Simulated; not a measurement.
# Pd(100) / 5.0 Å / 7 layers Au(100) / 5.0 Å / Pd(100) under bias, part 2 of 2

Wanted: I(V), the biased transmission and the potential profile of Pd(100) / 5.0 Å / 7 layers Au(100) / 5.0 Å / Pd(100).

unnamed code; plane-wave DFT, PBE, PAW files; density and current solved under bias between two reservoirs (Landauer), atoms on ideal sites; PAW set soft_1.

So far. Step 2 (With a voltage probe of 50 meV): The biased cycles converged, and the potential of a lead differs from one period to the next by at most 45 meV, within some hundredths of an eV as wanted.

## 3. Coherent transport alone

The probe is taken away, which leaves coherent transport: elastic scattering and the film's resonances stay, the loss of phase and energy in the film goes, and states bound in the film are filled by rule, by the side they lie on.

Contents of input.yaml:

```yaml
crystal:
  lattice:
    - [2.7505039575, 0.0, 0.0]
    - [0.0, 2.7505039575, 0.0]
    - [0.0, 0.0, 84.1265458608]
  atoms:
    - { symbol: Pd, position: [0.0, 0.0, 0.0832079806] }
    - { symbol: Pd, position: [0.5, 0.5, 0.1063267237] }
    - { symbol: Pd, position: [0.0, 0.0, 0.1294454668] }
    - { symbol: Pd, position: [0.5, 0.5, 0.1525642099] }
    - { symbol: Pd, position: [0.0, 0.0, 0.175682953] }
    - { symbol: Pd, position: [0.5, 0.5, 0.1988016961] }
    - { symbol: Pd, position: [0.0, 0.0, 0.2219204391] }
    - { symbol: Pd, position: [0.5, 0.5, 0.2450391822] }
    - { symbol: Pd, position: [0.0, 0.0, 0.2681579253] }
    - { symbol: Pd, position: [0.5, 0.5, 0.2912766684] }
    - { symbol: Pd, position: [0.0, 0.0, 0.3143954115] }
    - { symbol: Pd, position: [0.5, 0.5, 0.3375141545] }
    - { symbol: Pd, position: [0.0, 0.0, 0.3606328976] }
    - { symbol: Au, position: [0.5, 0.5, 0.4200671695] }
    - { symbol: Au, position: [0.0, 0.0, 0.4467114463] }
    - { symbol: Au, position: [0.5, 0.5, 0.4733557232] }
    - { symbol: Au, position: [0.0, 0.0, 0.5] }
    - { symbol: Au, position: [0.5, 0.5, 0.5266442768] }
    - { symbol: Au, position: [0.0, 0.0, 0.5532885537] }
    - { symbol: Au, position: [0.5, 0.5, 0.5799328305] }
    - { symbol: Pd, position: [0.0, 0.0, 0.6393671024] }
    - { symbol: Pd, position: [0.5, 0.5, 0.6624858455] }
    - { symbol: Pd, position: [0.0, 0.0, 0.6856045885] }
    - { symbol: Pd, position: [0.5, 0.5, 0.7087233316] }
    - { symbol: Pd, position: [0.0, 0.0, 0.7318420747] }
    - { symbol: Pd, position: [0.5, 0.5, 0.7549608178] }
    - { symbol: Pd, position: [0.0, 0.0, 0.7780795609] }
    - { symbol: Pd, position: [0.5, 0.5, 0.8011983039] }
    - { symbol: Pd, position: [0.0, 0.0, 0.824317047] }
    - { symbol: Pd, position: [0.5, 0.5, 0.8474357901] }
    - { symbol: Pd, position: [0.0, 0.0, 0.8705545332] }
    - { symbol: Pd, position: [0.5, 0.5, 0.8936732763] }
    - { symbol: Pd, position: [0.0, 0.0, 0.9167920194] }
kpoints:
  mp_grid: { grid: [7, 7, 1] }
hamiltonian:
  xc: pbe
  pseudopotentials: { kind: paw, paw: { folder: soft_1 } }
scf:
  occupations: { method: fermi_dirac, width: 0.1 }
  max_iter: 80
output:
  current_voltage:
    leads: [[5, 7], [25, 27]]
    bias: [0.5]
    kmesh: [14, 14]
    de: 0.036
    electrode_ends: [12, 20]
  write_potential: true
  write_density: true
  volumetric_format: npy
```

Run with:

```
> dft run input.yaml --threads 4 --pin off --max-ram 15360MiB --backend cpu --events-out ev --progress --plain --runs-dir out
```

Numbers of over 12 decimals in the logs are rounded to 6 here.

Log:

```text
[...]
Crystal: 33 atoms, lattice volume = 636.440 Å³
Basis set: ecut = 420 eV, 12709 PW (Γ)
Bands: 361, of which v1, the nominal top of the filled ones, is band 301 counted from 1 (300 counted from 0)
Symmetry: 16 space group operations
[...]
k-points: 10 of 49
[...]
SCF iter   1: F=—  HF=-273379.754557 eV  |F-HF|=—  |Δ(HF+E_count)|=         —  Δρ=1.36e-1  dr2=1.28e3  ethr=3.10e-3  ⟨swp⟩=5.3  Hψ=12464  notcnv=0  defer=193
[...]
SCF iter  14: F=-273350.820902 eV  HF=-273350.820902 eV  |F-HF|=4.46e-8  |Δ(HF+E_count)|=  3.49e-10  Δρ=1.43e-6  dr2=4.68e-8  ethr=1.66e-11  ⟨swp⟩=12.6  Hψ=14704  notcnv=0
SCF 1 converged in 14 iterations: F = -273350.820902 eV  dr2 = 4.68e-8
[...]
bias +0 V, iteration  1: dr2 4.32e-1 eV, mean Fermi level 14.5938 eV
bias +0 V, iteration  2: dr2 1.89e-2 eV, mean Fermi level 14.5875 eV
bias +0 V, iteration  3: dr2 7.56e-3 eV, mean Fermi level 14.5951 eV
bias +0 V, iteration  4: dr2 1.01e-3 eV, mean Fermi level 14.5918 eV
bias +0 V, iteration  5: dr2 1.83e-4 eV, mean Fermi level 14.5928 eV
bias +0 V, iteration  6: dr2 3.00e-5 eV, mean Fermi level 14.5929 eV
bias +0 V, iteration  7: dr2 4.35e-6 eV, mean Fermi level 14.5927 eV
bias +0 V, iteration  8: dr2 7.23e-7 eV, mean Fermi level 14.5927 eV
bias +0 V, iteration  9: dr2 1.58e-7 eV, mean Fermi level 14.5927 eV
bias +0 V, iteration 10: dr2 2.17e-8 eV, mean Fermi level 14.5927 eV
bias +0.5 V, iteration  1: dr2 3.96e3 eV, mean Fermi level 14.6660 eV
bias +0.5 V, iteration  2: dr2 1.14e3 eV, mean Fermi level 14.5968 eV
bias +0.5 V, iteration  3: dr2 3.75e0 eV, mean Fermi level 14.6084 eV
bias +0.5 V, iteration  4: dr2 7.59e0 eV, mean Fermi level 14.5995 eV
bias +0.5 V, iteration  5: dr2 7.79e-2 eV, mean Fermi level 14.5963 eV
bias +0.5 V, iteration  6: dr2 2.18e-1 eV, mean Fermi level 14.5961 eV
bias +0.5 V, iteration  7: dr2 1.26e-1 eV, mean Fermi level 14.5964 eV
bias +0.5 V, iteration  8: dr2 6.26e-4 eV, mean Fermi level 14.5967 eV
bias +0.5 V, iteration  9: dr2 3.87e-3 eV, mean Fermi level 14.5969 eV
bias +0.5 V, iteration 10: dr2 8.94e-5 eV, mean Fermi level 14.5970 eV
bias +0.5 V, iteration 11: dr2 8.09e-6 eV, mean Fermi level 14.5970 eV
bias +0.5 V, iteration 12: dr2 2.35e-6 eV, mean Fermi level 14.5969 eV
bias +0.5 V, iteration 13: dr2 9.37e-7 eV, mean Fermi level 14.5969 eV
bias +0.5 V, iteration 14: dr2 2.37e-7 eV, mean Fermi level 14.5969 eV
bias +0.5 V, iteration 15: dr2 9.90e-8 eV, mean Fermi level 14.5969 eV
transmission: 238 of 2376 steps passed
transmission: 476 of 2376 steps passed
[...]
transmission: 2520 of 2520 steps passed
[...]
SCF converged after 14 iterations
Free energy (F): -273350.820902 eV
[...]
Internal energy: -273349.081473 eV  (E = F + TS)
E sigma→0 (E₀):  -273349.951187 eV
Entropy (-TS):   -1.739429 eV (-52.710 meV/atom)
Fermi energy:    14.589356 eV
[...]
--- Band table (eV; the first three rows and the last of 10) ---
  k-point 0: bands = [... 297 lower, 14.2235, 14.2235, 14.2469, 14.2469, 14.3643, 14.3643, 14.3665, 14.4531, ... 56 higher]
  k-point 1: bands = [... 297 lower, 14.0227, 14.0284, 14.0284, 14.0583, 14.1869, 14.1869, 14.2628, 14.2628, ... 56 higher]
  k-point 2: bands = [... 297 lower, 14.1382, 14.1789, 14.1789, 14.3235, 14.3235, 14.3754, 14.3754, 14.4544, ... 56 higher]
  k-point 9: bands = [... 297 lower, 15.5996, 16.4911, 17.0307, 17.0308, 17.5130, 17.5856, 17.5869, 18.0523, ... 56 higher]
--- Current–voltage curve ---
[...]
electrodes : end at 30.34 and 53.79 Å
  density    : 404 bands, filled at a thermal energy of 1.000e-1 eV; current at 300 K
[...]
At 0 V the conductance is 1.6205e-6 S, 2.1420e13 S/m².
  At 0.5 V, more electrons lie in bound states, which couple to no lead and are filled by their side, than have moved since 0 V: before a thin film that holds them the field can be low. See output.current_voltage.electrode_ends.
```

Elapsed: 20 min, on 4 threads of Arm Neoverse V1, shared host; peak memory 6.8 GiB.

This step gave:

| Quantity | Value |
| --- | --- |
| conductance at 0 V | 2.14e13 S/m² |
| conductance at 0 V per cell | 0.02091 G₀ |
| current at 0.5 V | 1.10e-6 A |
| voltage drop at 0.5 V | 0.4967 V |
| I/V at the lowest positive bias, per cell | 0.02848 G₀ |

Cell area 7.565 Å². The current through one cell, I by bias:

```
bias (V)  current through one cell, I (μA)
   0.000                                 0
   0.500                              1.10
```

Curves for up to five of the biases; the window between the two Fermi levels is ±V/2. Table of transmission per spin, zone mean by energy, zero at the mean Fermi level; read off at these points:

```
energy (eV)      0 V    0.5 V
     -0.540        -   0.0321
     -0.504        -   0.0227
     -0.468        -   0.0194
     -0.432        -   0.0409
     -0.396        -   0.0259
     -0.360        -   0.0123
     -0.324        -  0.00618
     -0.288   0.0250   0.0208
     -0.252  0.00959  0.00930
     -0.216   0.0521   0.0121
     -0.180   0.0220   0.0120
     -0.144   0.0118   0.0381
     -0.108   0.0488   0.0123
     -0.072   0.0175   0.0156
     -0.036   0.0119   0.0115
      0.000   0.0140   0.0215
      0.036   0.0303   0.0466
      0.072   0.0448   0.0361
      0.108   0.0305   0.0419
      0.144   0.0451   0.0295
      0.180   0.0328   0.0433
      0.216   0.0539   0.0535
      0.252   0.0359   0.0267
      0.288   0.0221   0.0197
      0.324        -   0.0288
      0.360        -   0.0243
      0.396        -   0.0288
      0.432        -   0.0316
      0.468        -   0.0288
      0.504        -   0.0256
      0.540        -   0.0439
```

Table of open channels of the leads at 0 V, zone mean by energy, zero at the Fermi level:

```
energy (eV)  channels left  channels right
     -0.288           2.24            2.24
     -0.252           2.27            2.27
     -0.216           2.51            2.51
     -0.180           2.41            2.41
     -0.144           2.37            2.37
     -0.108           2.24            2.24
     -0.072           2.09            2.09
     -0.036           1.80            1.80
      0.000           1.47            1.47
      0.036           1.19            1.19
      0.072           1.07            1.07
      0.108           1.03            1.03
      0.144           1.05            1.05
      0.180           1.05            1.05
      0.216          0.781           0.781
      0.252          0.791           0.791
      0.288          0.658           0.658
```

Table of Hartree potential energy less that at 0 V, planar mean, 0.5 V by z:

```
z (Å)  Hartree potential energy less that at 0 V, planar mean, 0.5 V (eV)
    0                                                              0.0047
    5                                                               0.229
   10                                                               0.254
   15                                                               0.254
   20                                                               0.251
   25                                                               0.252
   30                                                               0.251
   35                                                              0.0122
   40                                                             -0.0376
   45                                                             -0.0309
   50                                                             -0.0151
   55                                                              -0.242
   60                                                              -0.244
   65                                                              -0.245
   70                                                              -0.245
   75                                                              -0.246
   80                                                              -0.184
```

The conductance at 0 V is 2.1e13 S/m², 13 % under the 2.5e13 S/m² of the last finished run.

## 4. What came out

```json
{
 "conductance at 0 V, with the probe": "2.5e13 S/m²",
 "current density at 0.5 V, with the probe": "1.25e13 A/m²",
 "voltage drop at 0.5 V, with the probe": "0.497 V"
}
```

**Reading.** With the voltage probe the junction passes 1.3e13 A/m² at 0.5 V and has a conductance of 2.5e13 S/m² at 0 V. With 0.024 G0 per surface cell the junction is in the tunnelling regime. 99.4 % of the bias falls between the cuts in the two leads at 0.5 V, the rest at the reservoirs. On every other k-point the current with the probe differs by up to 13 % (at 0.5 V), so the mesh isn't converged. On every other k-point the current without the probe differs by up to 2.8 % (at 0.5 V), a sign, though no proof, that the mesh serves. With the voltage probe the current at 0.5 V is 0.858 times that of coherent transport alone; a probe lets electrons enter the film and leave at another wavevector and energy, and it also changes the film's filling under bias. Spin-orbit coupling is left out, which matters for Au. Au(100) is compressed by 4.6 % in plane to fit Pd(100), at its own atomic volume.

[Logs are printed without paths, hosts, clocks, repeated set-up lines and the standing remarks that a program may print on its own settings, such as how far it seeks lower states.]

[Hosts, paths, dates, database ids (printed as entryN), source tags and the programs' standing remarks are cut or masked in the printed files.]
